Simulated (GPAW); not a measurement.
Records of electronic-structure calculations.

### Ballistic transport through a W chain with a Ti atom bridging one bond, cheap and dear

The cell holds 15 atoms: 14 W and 1 Ti. Its edges and angles: a = 9.000 Å, b = 9.000 Å, c = 31.700 Å, α = 90.0°, β = 90.0°, γ = 90.0°. Regions: left lead, 7 atoms (7 W); channel, 1 atom (1 Ti); right lead, 7 atoms (7 W). Vacuum lies along a and b. The structure is stacked along c, and the current runs across the ab planes.

- method: GPAW LCAO, PAW setups; Landauer transmission from Green's functions with principal layers (ASE), zero bias (and 1 further level or step)
- program: GPAW 26.7.0
- settings of one run: DZP basis, PBE, grid spacing 0.2 Å, smearing width 0.1 eV, energies (-3, 3, 0.075) eV, broadening 0.0001 eV, 1×1×3 SCF mesh, 10 k-points along the leads, period 11.25 Å, temperature 200 K, bias (0.1, 0.2, 0.5, 1, 1.5, 2) V
- cost: 6 runs, 7.8 min in all on 1 thread of AMD EPYC 9R45, shared host (the runs of this entry)
- notes: The geometry was built from estimated bond lengths and not relaxed, so the numbers describe this model structure. The run had no spin polarisation, so a magnetic state, which chains and small molecules with open shells often have, wasn’t tested. Spin-orbit coupling is left out, which matters for the heavy atoms here. The currents use the zero-bias T(E) throughout, which holds only while the bias is small against the distance to the nearest feature.
- conductance: 3.94 G₀
- transmission at the Fermi level, mean of the spins: 3.94
- thermopower: about 0 (under 1.5 μV/K)

In the dzp basis the junction conducts 3.94 G₀ at 200 K, with T = 3.94 a spin at the Fermi level; the sz basis reaches that conductance within 10 %. At the Fermi level the three most open eigenchannels pass 1.00, 1.00 and 0.96.

### The basis that the transmission of a Bi chain with an O atom on top of one atom needs

The cell holds 10 atoms: 9 Bi and 1 O. Cell: a = 9.000 Å, b = 9.000 Å, c = 26.100 Å, α = 90.0°, β = 90.0°, γ = 90.0°. Regions: left lead, 4 atoms (4 Bi); channel, 2 atoms (1 Bi and 1 O); right lead, 4 atoms (4 Bi). Vacuum lies along a and b. The structure is stacked along c, and the current runs across the ab planes.

```xyz
10
Lattice="9.0000 0.0000 0.0000 0.0000 9.0000 0.0000 0.0000 0.0000 26.1000" Properties=species:S:1:pos:R:3
Bi    4.5000    4.5000    1.4500
Bi    4.5000    4.5000    4.3500
Bi    4.5000    4.5000    7.2500
Bi    4.5000    4.5000   10.1500
Bi    4.5000    4.5000   13.0500
O     6.3322    4.5000   13.0500
Bi    4.5000    4.5000   15.9500
Bi    4.5000    4.5000   18.8500
Bi    4.5000    4.5000   21.7500
Bi    4.5000    4.5000   24.6500
```

* method: GPAW LCAO, PAW setups; Landauer transmission from Green's functions with principal layers (ASE), zero bias (and 1 further level or step)
* program: GPAW 26.7.0
* settings of one run: DZP basis, PBE, grid spacing 0.18 Å, smearing width 0.1 eV, energies (-3, 3, 0.075) eV, broadening 0.0001 eV, 1×1×3 SCF mesh, 19 k-points along the leads, period 5.8 Å, temperature 300 K, bias (0.1, 0.2, 0.5, 1, 1.5, 2) V
* cost: 6 runs, 2.3 min in all on 1 thread of AMD EPYC 9R45, shared host (the runs of this entry)
* notes: The geometry was built from estimated bond lengths and not relaxed, so the numbers describe this model structure. The run had no spin polarisation, so a magnetic state, which chains and small molecules with open shells often have, wasn’t tested. Spin-orbit coupling is left out, which matters for the heavy atoms here. The currents use the zero-bias T(E) throughout, which holds only while the bias is small against the distance to the nearest feature.
* conductance: 1.63 G₀
* transmission at the Fermi level, mean of the spins: 1.63
* thermopower: -2.50 μV/K

In the dzp basis the junction conducts 1.63 G₀ at 300 K, with T = 1.63 a spin at the Fermi level; the sz basis reaches that conductance within 10 %. At the Fermi level the three most open eigenchannels pass 0.97, 0.53 and 0.14.

[Logs are printed without paths, hosts, clocks, repeated set-up lines and the standing remarks that a program may print on its own settings, such as how far it seeks lower states.]

[Hosts, paths, dates, database ids (printed as entryN), source tags and the programs' standing remarks are cut or masked in the printed files.]
